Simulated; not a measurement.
# A breaking trace: CO along the axis, between Pt (111) faces with pyramids, part 5 of 6

Wanted: the geometry, energy and conductance at each step of a pull.

DFT PBE, plane waves, PAW; relaxation of a junction, electrodes held but for their tips (the session's first sound run).

So far, conductance of the junction (G₀): step 3 (the open system, displacement 0 Å) 0.133; step 5 (displacement 0.3 Å) 0.0518; step 7 (displacement 0.6 Å) 0.0210; step 9 (displacement 0.9 Å) 0.00922.

### 10. Relaxation of the scattering region, displacement 1.3 Å

This step: DFT PBE, plane waves, PAW; relaxation of a junction, electrodes held but for their tips.

The electrodes are moved to a displacement of 1.3 Å, starting from the last relaxed geometry, with the added length put in thirds behind each tip atom and into one gap between the tips; the free atoms then relax.

The cell differs from the one that the last finished run ended in (c 26.394 → 26.794 Å).

File input.yaml:

```yaml
crystal:
  lattice:
    - [8.4216417639, 0.0, 0.0]
    - [4.210820882, 7.2933557091, 0.0]
    - [0.0, 0.0, 26.7936338385]
  atoms:
    - { symbol: Pt, position: [0.722222222, 0.722222222, 0.0] }
    - { symbol: Pt, position: [0.722222222, 0.055555556, 0.0] }
    - { symbol: Pt, position: [0.722222222, 0.388888889, 0.0] }
    - { symbol: Pt, position: [0.055555556, 0.722222222, 0.0] }
    - { symbol: Pt, position: [0.055555556, 0.055555556, 0.0] }
    - { symbol: Pt, position: [0.055555556, 0.388888889, 0.0] }
    - { symbol: Pt, position: [0.388888889, 0.722222222, 0.0] }
    - { symbol: Pt, position: [0.388888889, 0.055555556, 0.0] }
    - { symbol: Pt, position: [0.388888889, 0.388888889, 0.0] }
    - { symbol: Pt, position: [0.833333333, 0.833333333, 0.085545716] }
    - { symbol: Pt, position: [0.833333333, 0.166666667, 0.085545716] }
    - { symbol: Pt, position: [0.833333333, 0.5, 0.085545716] }
    - { symbol: Pt, position: [0.166666667, 0.833333333, 0.085545716] }
    - { symbol: Pt, position: [0.166666667, 0.166666667, 0.085545716] }
    - { symbol: Pt, position: [0.166666667, 0.5, 0.085545716] }
    - { symbol: Pt, position: [0.5, 0.833333333, 0.085545716] }
    - { symbol: Pt, position: [0.5, 0.166666667, 0.085545716] }
    - { symbol: Pt, position: [0.5, 0.5, 0.085545716] }
    - { symbol: Pt, position: [0.944444444, 0.944444444, 0.17109143] }
    - { symbol: Pt, position: [0.944444444, 0.277777778, 0.17109143] }
    - { symbol: Pt, position: [0.944444444, 0.611111111, 0.17109143] }
    - { symbol: Pt, position: [0.277777778, 0.944444444, 0.17109143] }
    - { symbol: Pt, position: [0.277777778, 0.277777778, 0.17109143] }
    - { symbol: Pt, position: [0.277777778, 0.611111111, 0.17109143] }
    - { symbol: Pt, position: [0.611111111, 0.944444444, 0.17109143] }
    - { symbol: Pt, position: [0.611111111, 0.277777778, 0.17109143] }
    - { symbol: Pt, position: [0.611111111, 0.611111111, 0.17109143] }
    - { symbol: Pt, position: [0.390813055, 0.390813055, 0.250362775] }
    - { symbol: Pt, position: [0.718373889, 0.390813055, 0.250362775] }
    - { symbol: Pt, position: [0.390813055, 0.718373889, 0.250362775] }
    - { symbol: Pt, position: [0.5, 0.5, 0.334120897] }
    - { symbol: C, position: [0.5, 0.5, 0.402903102] }
    - { symbol: O, position: [0.5, 0.5, 0.451174827] }
    - { symbol: Pt, position: [0.5, 0.5, 0.5851089] }
    - { symbol: Pt, position: [0.611671147, 0.611671147, 0.664385329] }
    - { symbol: Pt, position: [0.276657706, 0.611671147, 0.664385329] }
    - { symbol: Pt, position: [0.611671147, 0.276657706, 0.664385329] }
    - { symbol: Pt, position: [0.388888889, 0.388888889, 0.743362854] }
    - { symbol: Pt, position: [0.388888889, 0.722222222, 0.743362854] }
    - { symbol: Pt, position: [0.388888889, 0.055555556, 0.743362854] }
    - { symbol: Pt, position: [0.722222222, 0.388888889, 0.743362854] }
    - { symbol: Pt, position: [0.722222222, 0.722222222, 0.743362854] }
    - { symbol: Pt, position: [0.722222222, 0.055555556, 0.743362854] }
    - { symbol: Pt, position: [0.055555556, 0.388888889, 0.743362854] }
    - { symbol: Pt, position: [0.055555556, 0.722222222, 0.743362854] }
    - { symbol: Pt, position: [0.055555556, 0.055555556, 0.743362854] }
    - { symbol: Pt, position: [0.5, 0.5, 0.82890857] }
    - { symbol: Pt, position: [0.5, 0.833333333, 0.82890857] }
    - { symbol: Pt, position: [0.5, 0.166666667, 0.82890857] }
    - { symbol: Pt, position: [0.833333333, 0.5, 0.82890857] }
    - { symbol: Pt, position: [0.833333333, 0.833333333, 0.82890857] }
    - { symbol: Pt, position: [0.833333333, 0.166666667, 0.82890857] }
    - { symbol: Pt, position: [0.166666667, 0.5, 0.82890857] }
    - { symbol: Pt, position: [0.166666667, 0.833333333, 0.82890857] }
    - { symbol: Pt, position: [0.166666667, 0.166666667, 0.82890857] }
    - { symbol: Pt, position: [0.611111111, 0.611111111, 0.914454284] }
    - { symbol: Pt, position: [0.611111111, 0.944444444, 0.914454284] }
    - { symbol: Pt, position: [0.611111111, 0.277777778, 0.914454284] }
    - { symbol: Pt, position: [0.944444444, 0.611111111, 0.914454284] }
    - { symbol: Pt, position: [0.944444444, 0.944444444, 0.914454284] }
    - { symbol: Pt, position: [0.944444444, 0.277777778, 0.914454284] }
    - { symbol: Pt, position: [0.277777778, 0.611111111, 0.914454284] }
    - { symbol: Pt, position: [0.277777778, 0.944444444, 0.914454284] }
    - { symbol: Pt, position: [0.277777778, 0.277777778, 0.914454284] }
kpoints:
  mp_grid: { grid: [2, 2, 1] }
scf:
  occupations: { method: fermi_dirac, width: 0.1 }
hamiltonian:
  xc: pbe
relax:
  constraints:
    - { sites: [0, 1, 2, 3, 4, 5, 6, 7, 8, 9, 10, 11, 12, 13, 14, 15, 16, 17, 18, 19, 20, 21, 22, 23, 24, 25, 26, 37, 38, 39, 40, 41, 42, 43, 44, 45, 46, 47, 48, 49, 50, 51, 52, 53, 54, 55, 56, 57, 58, 59, 60, 61, 62, 63] }
  f_tol: 0.05
  max_steps: 45
```

Command:

```sh
dft run input.yaml --threads 16 --pin off --max-ram 61440MiB --backend cuda --events-out ev --progress --plain --runs-dir out --max-vram 78GiB
```

Numbers of over 12 decimals in the logs are rounded to 6 here.

Log:

```text
[...]
Crystal: 64 atoms, lattice volume = 1645.719 Å³
Basis set: ecut = 420 eV, 32111 PW (Γ), exchange–correlation on 120×120×360 points (8 copies of the dense FFT grid, shifted against one another)
Bands: 676, of which v1, the nominal top of the filled ones, is band 563 counted from 1 (562 counted from 0)
Symmetry: 6 space group operations
[...]
k-points: 2 of 4
[...]
- { symbol: Pt, position: [0.055556, 0.055556, 0.0] }
    - { symbol: Pt, position: [0.055556, 0.388889, 0.0] }
    - { symbol: Pt, position: [0.388889, 0.722222, 0.0] }
    - { symbol: Pt, position: [0.388889, 0.055556, 0.0] }
[...]
- { symbol: C, position: [0.5, 0.5, 0.398038] }
    - { symbol: O, position: [0.5, 0.5, 0.441298] }
[...]
- { symbol: Pt, position: [0.944444444, 0.277778, 0.914454] }
    - { symbol: Pt, position: [0.277778, 0.611111111, 0.914454] }
    - { symbol: Pt, position: [0.277778, 0.944444, 0.914454] }
    - { symbol: Pt, position: [0.277778, 0.277778, 0.914454] }
[key lines of the parts left out:]
SCF converged after 8 iterations
```

The job ended after 7.2 s (1 × NVIDIA GB200 with 16 threads of Arm Neoverse V2, shared host; peak memory 1.7 GiB).

The largest force component on a free atom ends at 0.029 eV/Å, under the limit of 0.05. The apex atoms end 7.00 Å apart, and their nearest bridge atoms lie at 1.85 Å (Pt–C) and 3.99 Å (Pt–O).

### 11. The open system, displacement 1.3 Å

This step: DFT PBE, plane waves, PAW; transmission of a junction between electrodes.

The transmission is computed for this geometry in the same way.

File input.yaml:

```yaml
crystal:
  lattice:
    - [8.4216417639, 0.0, 0.0]
    - [4.210820882, 7.2933557091, 0.0]
    - [0.0, 0.0, 26.7936338385]
  atoms:
    - { symbol: Pt, position: [0.722222222, 0.722222222, 0.0] }
    - { symbol: Pt, position: [0.722222222, 0.055555556, 0.0] }
    - { symbol: Pt, position: [0.722222222, 0.388888889, 0.0] }
    - { symbol: Pt, position: [0.055555556, 0.722222222, 0.0] }
    - { symbol: Pt, position: [0.0555555557, 0.0555555557, 0.0] }
    - { symbol: Pt, position: [0.0555555557, 0.3888888887, 0.0] }
    - { symbol: Pt, position: [0.388888889, 0.722222222, 0.0] }
    - { symbol: Pt, position: [0.3888888887, 0.0555555557, 0.0] }
    - { symbol: Pt, position: [0.388888889, 0.388888889, 0.0] }
    - { symbol: Pt, position: [0.8333333333, 0.8333333333, 0.085545716] }
    - { symbol: Pt, position: [0.833333333, 0.166666667, 0.085545716] }
    - { symbol: Pt, position: [0.833333333, 0.5, 0.085545716] }
    - { symbol: Pt, position: [0.166666667, 0.833333333, 0.085545716] }
    - { symbol: Pt, position: [0.1666666667, 0.1666666667, 0.085545716] }
    - { symbol: Pt, position: [0.166666667, 0.5, 0.085545716] }
    - { symbol: Pt, position: [0.5, 0.833333333, 0.085545716] }
    - { symbol: Pt, position: [0.5, 0.166666667, 0.085545716] }
    - { symbol: Pt, position: [0.5, 0.5, 0.085545716] }
    - { symbol: Pt, position: [0.9444444443, 0.9444444443, 0.17109143] }
    - { symbol: Pt, position: [0.944444444, 0.277777778, 0.17109143] }
    - { symbol: Pt, position: [0.9444444443, 0.6111111113, 0.17109143] }
    - { symbol: Pt, position: [0.277777778, 0.944444444, 0.17109143] }
    - { symbol: Pt, position: [0.277777778, 0.277777778, 0.17109143] }
    - { symbol: Pt, position: [0.277777778, 0.611111111, 0.17109143] }
    - { symbol: Pt, position: [0.6111111113, 0.9444444443, 0.17109143] }
    - { symbol: Pt, position: [0.611111111, 0.277777778, 0.17109143] }
    - { symbol: Pt, position: [0.611111111, 0.611111111, 0.17109143] }
    - { symbol: Pt, position: [0.3908107966, 0.3908107966, 0.2503322679] }
    - { symbol: Pt, position: [0.7183784068, 0.3908107966, 0.2503322679] }
    - { symbol: Pt, position: [0.3908107966, 0.7183784068, 0.2503322679] }
    - { symbol: Pt, position: [0.5, 0.5, 0.3290860016] }
    - { symbol: C, position: [0.5, 0.5, 0.3980378705] }
    - { symbol: O, position: [0.5, 0.5, 0.4412983949] }
    - { symbol: Pt, position: [0.5, 0.5, 0.5902501541] }
    - { symbol: Pt, position: [0.6118197655, 0.6118197655, 0.6644874595] }
    - { symbol: Pt, position: [0.2763604689, 0.6118197655, 0.6644874595] }
    - { symbol: Pt, position: [0.6118197655, 0.2763604689, 0.6644874595] }
    - { symbol: Pt, position: [0.388888889, 0.388888889, 0.743362854] }
    - { symbol: Pt, position: [0.388888889, 0.722222222, 0.743362854] }
    - { symbol: Pt, position: [0.3888888887, 0.0555555557, 0.743362854] }
    - { symbol: Pt, position: [0.722222222, 0.388888889, 0.743362854] }
    - { symbol: Pt, position: [0.722222222, 0.722222222, 0.743362854] }
    - { symbol: Pt, position: [0.722222222, 0.055555556, 0.743362854] }
    - { symbol: Pt, position: [0.0555555557, 0.3888888887, 0.743362854] }
    - { symbol: Pt, position: [0.055555556, 0.722222222, 0.743362854] }
    - { symbol: Pt, position: [0.0555555557, 0.0555555557, 0.743362854] }
    - { symbol: Pt, position: [0.5, 0.5, 0.82890857] }
    - { symbol: Pt, position: [0.5, 0.833333333, 0.82890857] }
    - { symbol: Pt, position: [0.5, 0.166666667, 0.82890857] }
    - { symbol: Pt, position: [0.833333333, 0.5, 0.82890857] }
    - { symbol: Pt, position: [0.8333333333, 0.8333333333, 0.82890857] }
    - { symbol: Pt, position: [0.833333333, 0.166666667, 0.82890857] }
    - { symbol: Pt, position: [0.166666667, 0.5, 0.82890857] }
    - { symbol: Pt, position: [0.166666667, 0.833333333, 0.82890857] }
    - { symbol: Pt, position: [0.1666666667, 0.1666666667, 0.82890857] }
    - { symbol: Pt, position: [0.611111111, 0.611111111, 0.914454284] }
    - { symbol: Pt, position: [0.6111111113, 0.9444444443, 0.914454284] }
    - { symbol: Pt, position: [0.611111111, 0.277777778, 0.914454284] }
    - { symbol: Pt, position: [0.9444444443, 0.6111111113, 0.914454284] }
    - { symbol: Pt, position: [0.9444444443, 0.9444444443, 0.914454284] }
    - { symbol: Pt, position: [0.944444444, 0.277777778, 0.914454284] }
    - { symbol: Pt, position: [0.277777778, 0.611111111, 0.914454284] }
    - { symbol: Pt, position: [0.277777778, 0.944444444, 0.914454284] }
    - { symbol: Pt, position: [0.277777778, 0.277777778, 0.914454284] }
kpoints:
  mp_grid: { grid: [4, 4, 1] }
scf:
  occupations: { method: fermi_dirac, width: 0.1 }
hamiltonian:
  xc: pbe
output:
  transmission:
    leads: [[55, 0]]
    e_range: [-0.42, 0.42]
    de: 0.035
    kmesh: [4, 4]
  write_potential: true
  write_density: true
  volumetric_format: npy
```

Log:

```text
[...]
Crystal: 64 atoms, lattice volume = 1645.719 Å³
Basis set: ecut = 420 eV, 32111 PW (Γ)
Bands: 676, of which v1, the nominal top of the filled ones, is band 563 counted from 1 (562 counted from 0)
Symmetry: 6 space group operations
[...]
k-points: 4 of 16 (time reversal used)
[...]
transmission: 184 of 184 steps passed
[...]
SCF converged after 12 iterations
[...]
--- Transmission ---
  basis      : 547 plane waves across, 46 finite elements along
  points     : 4, standing for a mesh of 4 x 4
  on the GPU : 4 of these points
[...]
filled         : 24.8 meV over the level at which it is neutral
    channels       : 1.606250e1 a spin
[...]
junction   : crystal 0 to crystal 0, -0.45 to 24.05 Å
    transmission   : 2.845452e-3 a spin
[...]
resistance     : 2.4891e0 Ω µm² beyond half of each lead's own
```

The job ended after 1.7 min (1 × NVIDIA GB200 with 16 threads; peak memory 6.3 GiB; 15 min of CPU time).

Transmission, one spin against energy, zero at the Fermi level:

| energy (eV) | transmission, one spin |
| --- | --- |
| -0.420 | 0.00365 |
| -0.385 | 0.00407 |
| -0.350 | 0.00459 |
| -0.315 | 0.00520 |
| -0.245 | 0.00588 |
| -0.210 | 0.00478 |
| -0.175 | 0.00434 |
| -0.140 | 0.00386 |
| -0.105 | 0.00364 |
| -0.070 | 0.00424 |
| -0.035 | 0.00360 |
| 0.000 | 0.00284 |
| 0.035 | 0.00308 |
| 0.070 | 0.00301 |
| 0.105 | 0.0034 |
| 0.140 | 0.00367 |
| 0.175 | 0.00389 |
| 0.210 | 0.00388 |
| 0.245 | 0.00387 |
| 0.315 | 0.00405 |
| 0.350 | 0.00394 |
| 0.385 | 0.00388 |
| 0.420 | 0.00385 |

The conductance is 0.00318 G₀. The conductance is 0.35 times that of the last run that gave one. The lead's Hamiltonian steps by 62.5 meV, which the program calls too much for a lead. The largest term of the program's error estimate is 279 %, from band edges of the leads and from resonances.

### 12. Relaxing the junction, displacement 1.8 Å

This step: DFT PBE, plane waves, PAW; relaxation of a junction, electrodes held but for their tips.

The electrodes are moved to a displacement of 1.8 Å, starting from the last relaxed geometry, with the added length put in thirds behind each tip atom and into one gap between the tips; the free atoms then relax.

The cell differs from the one that the last finished run ended in (c 26.794 → 27.294 Å).

File input.yaml:

```yaml
crystal:
  lattice:
    - [8.4216417639, 0.0, 0.0]
    - [4.210820882, 7.2933557091, 0.0]
    - [0.0, 0.0, 27.2936338385]
  atoms:
    - { symbol: Pt, position: [0.722222222, 0.722222222, 0.0] }
    - { symbol: Pt, position: [0.722222222, 0.055555556, 0.0] }
    - { symbol: Pt, position: [0.722222222, 0.388888889, 0.0] }
    - { symbol: Pt, position: [0.055555556, 0.722222222, 0.0] }
    - { symbol: Pt, position: [0.055555556, 0.055555556, 0.0] }
    - { symbol: Pt, position: [0.055555556, 0.388888889, 0.0] }
    - { symbol: Pt, position: [0.388888889, 0.722222222, 0.0] }
    - { symbol: Pt, position: [0.388888889, 0.055555556, 0.0] }
    - { symbol: Pt, position: [0.388888889, 0.388888889, 0.0] }
    - { symbol: Pt, position: [0.833333333, 0.833333333, 0.083978579] }
    - { symbol: Pt, position: [0.833333333, 0.166666667, 0.083978579] }
    - { symbol: Pt, position: [0.833333333, 0.5, 0.083978579] }
    - { symbol: Pt, position: [0.166666667, 0.833333333, 0.083978579] }
    - { symbol: Pt, position: [0.166666667, 0.166666667, 0.083978579] }
    - { symbol: Pt, position: [0.166666667, 0.5, 0.083978579] }
    - { symbol: Pt, position: [0.5, 0.833333333, 0.083978579] }
    - { symbol: Pt, position: [0.5, 0.166666667, 0.083978579] }
    - { symbol: Pt, position: [0.5, 0.5, 0.083978579] }
    - { symbol: Pt, position: [0.944444444, 0.944444444, 0.167957156] }
    - { symbol: Pt, position: [0.944444444, 0.277777778, 0.167957156] }
    - { symbol: Pt, position: [0.944444444, 0.611111111, 0.167957156] }
    - { symbol: Pt, position: [0.277777778, 0.944444444, 0.167957156] }
    - { symbol: Pt, position: [0.277777778, 0.277777778, 0.167957156] }
    - { symbol: Pt, position: [0.277777778, 0.611111111, 0.167957156] }
    - { symbol: Pt, position: [0.611111111, 0.944444444, 0.167957156] }
    - { symbol: Pt, position: [0.611111111, 0.277777778, 0.167957156] }
    - { symbol: Pt, position: [0.611111111, 0.611111111, 0.167957156] }
    - { symbol: Pt, position: [0.390810797, 0.390810797, 0.245746358] }
    - { symbol: Pt, position: [0.718378407, 0.390810797, 0.245746358] }
    - { symbol: Pt, position: [0.390810797, 0.718378407, 0.245746358] }
    - { symbol: Pt, position: [0.5, 0.5, 0.32916381] }
    - { symbol: C, position: [0.5, 0.5, 0.396852529] }
    - { symbol: O, position: [0.5, 0.5, 0.445426982] }
    - { symbol: Pt, position: [0.5, 0.5, 0.59165005] }
    - { symbol: Pt, position: [0.611819766, 0.611819766, 0.670633811] }
    - { symbol: Pt, position: [0.276360469, 0.611819766, 0.670633811] }
    - { symbol: Pt, position: [0.611819766, 0.276360469, 0.670633811] }
    - { symbol: Pt, position: [0.388888889, 0.388888889, 0.748064264] }
    - { symbol: Pt, position: [0.388888889, 0.722222222, 0.748064264] }
    - { symbol: Pt, position: [0.388888889, 0.055555556, 0.748064264] }
    - { symbol: Pt, position: [0.722222222, 0.388888889, 0.748064264] }
    - { symbol: Pt, position: [0.722222222, 0.722222222, 0.748064264] }
    - { symbol: Pt, position: [0.722222222, 0.055555556, 0.748064264] }
    - { symbol: Pt, position: [0.055555556, 0.388888889, 0.748064264] }
    - { symbol: Pt, position: [0.055555556, 0.722222222, 0.748064264] }
    - { symbol: Pt, position: [0.055555556, 0.055555556, 0.748064264] }
    - { symbol: Pt, position: [0.5, 0.5, 0.832042844] }
    - { symbol: Pt, position: [0.5, 0.833333333, 0.832042844] }
    - { symbol: Pt, position: [0.5, 0.166666667, 0.832042844] }
    - { symbol: Pt, position: [0.833333333, 0.5, 0.832042844] }
    - { symbol: Pt, position: [0.833333333, 0.833333333, 0.832042844] }
    - { symbol: Pt, position: [0.833333333, 0.166666667, 0.832042844] }
    - { symbol: Pt, position: [0.166666667, 0.5, 0.832042844] }
    - { symbol: Pt, position: [0.166666667, 0.833333333, 0.832042844] }
    - { symbol: Pt, position: [0.166666667, 0.166666667, 0.832042844] }
    - { symbol: Pt, position: [0.611111111, 0.611111111, 0.916021421] }
    - { symbol: Pt, position: [0.611111111, 0.944444444, 0.916021421] }
    - { symbol: Pt, position: [0.611111111, 0.277777778, 0.916021421] }
    - { symbol: Pt, position: [0.944444444, 0.611111111, 0.916021421] }
    - { symbol: Pt, position: [0.944444444, 0.944444444, 0.916021421] }
    - { symbol: Pt, position: [0.944444444, 0.277777778, 0.916021421] }
    - { symbol: Pt, position: [0.277777778, 0.611111111, 0.916021421] }
    - { symbol: Pt, position: [0.277777778, 0.944444444, 0.916021421] }
    - { symbol: Pt, position: [0.277777778, 0.277777778, 0.916021421] }
kpoints:
  mp_grid: { grid: [2, 2, 1] }
scf:
  occupations: { method: fermi_dirac, width: 0.1 }
hamiltonian:
  xc: pbe
relax:
  constraints:
    - { sites: [0, 1, 2, 3, 4, 5, 6, 7, 8, 9, 10, 11, 12, 13, 14, 15, 16, 17, 18, 19, 20, 21, 22, 23, 24, 25, 26, 37, 38, 39, 40, 41, 42, 43, 44, 45, 46, 47, 48, 49, 50, 51, 52, 53, 54, 55, 56, 57, 58, 59, 60, 61, 62, 63] }
  f_tol: 0.05
  max_steps: 45
```

Log:

```text
[...]
Crystal: 64 atoms, lattice volume = 1676.430 Å³
Basis set: ecut = 420 eV, 32725 PW (Γ), exchange–correlation on 120×120×384 points (8 copies of the dense FFT grid, shifted against one another)
Bands: 676, of which v1, the nominal top of the filled ones, is band 563 counted from 1 (562 counted from 0)
Symmetry: 6 space group operations
[...]
k-points: 2 of 4
[...]
- { symbol: Pt, position: [0.388889, 0.722222, 0.0] }
    - { symbol: Pt, position: [0.388889, 0.055556, 0.0] }
    - { symbol: Pt, position: [0.388889, 0.388889, 0.0] }
    - { symbol: Pt, position: [0.833333, 0.833333, 0.083978579] }
[...]
- { symbol: C, position: [0.500000, 0.5, 0.390686] }
    - { symbol: O, position: [0.500000, 0.5, 0.433134] }
[...]
- { symbol: Pt, position: [0.944444, 0.277778, 0.916021] }
    - { symbol: Pt, position: [0.277778, 0.611111111, 0.916021] }
    - { symbol: Pt, position: [0.277778, 0.944444, 0.916021] }
    - { symbol: Pt, position: [0.277778, 0.277778, 0.916021] }
[key lines of the parts left out:]
SCF converged after 7 iterations
```

The job ended after 6.1 s (1 × NVIDIA GB200 with 16 threads; peak memory 1.6 GiB; 16 s of CPU time).

The largest force component on a free atom ends at 0.009 eV/Å, under the limit of 0.05. The apex atoms end 7.50 Å apart, and their nearest bridge atoms lie at 1.85 Å (Pt–C) and 4.50 Å (Pt–O).

### 13. Comparing the runs

Times are for 1 × NVIDIA GB200 with 16 threads of Arm Neoverse V2, shared host. The runs compared:

| no. | displacement (Å) | energy at zero smearing less the lowest (eV) | time | memory (GiB) |
| --- | --- | --- | --- | --- |
| 1 | 0 | 0 | 11 s | 1.7 |
| 2 | 0.3 | 0.03912 | 6.7 s | 1.6 |
| 3 | 0.6 | 0.05875 | 7.8 s | 1.6 |
| 4 | 0.9 | 0.07342 | 7.3 s | 1.6 |
| 5 | 1.3 | 0.08745 | 7.2 s | 1.7 |
| 6 | 1.8 | 0.09732 | 6.1 s | 1.6 |

[end of part 5 of 6]

[Logs are printed without paths, hosts, clocks, repeated set-up lines and the standing remarks that a program may print on its own settings, such as how far it seeks lower states.]

[Hosts, paths, dates, database ids (printed as entryN), source tags and the programs' standing remarks are cut or masked in the printed files.]
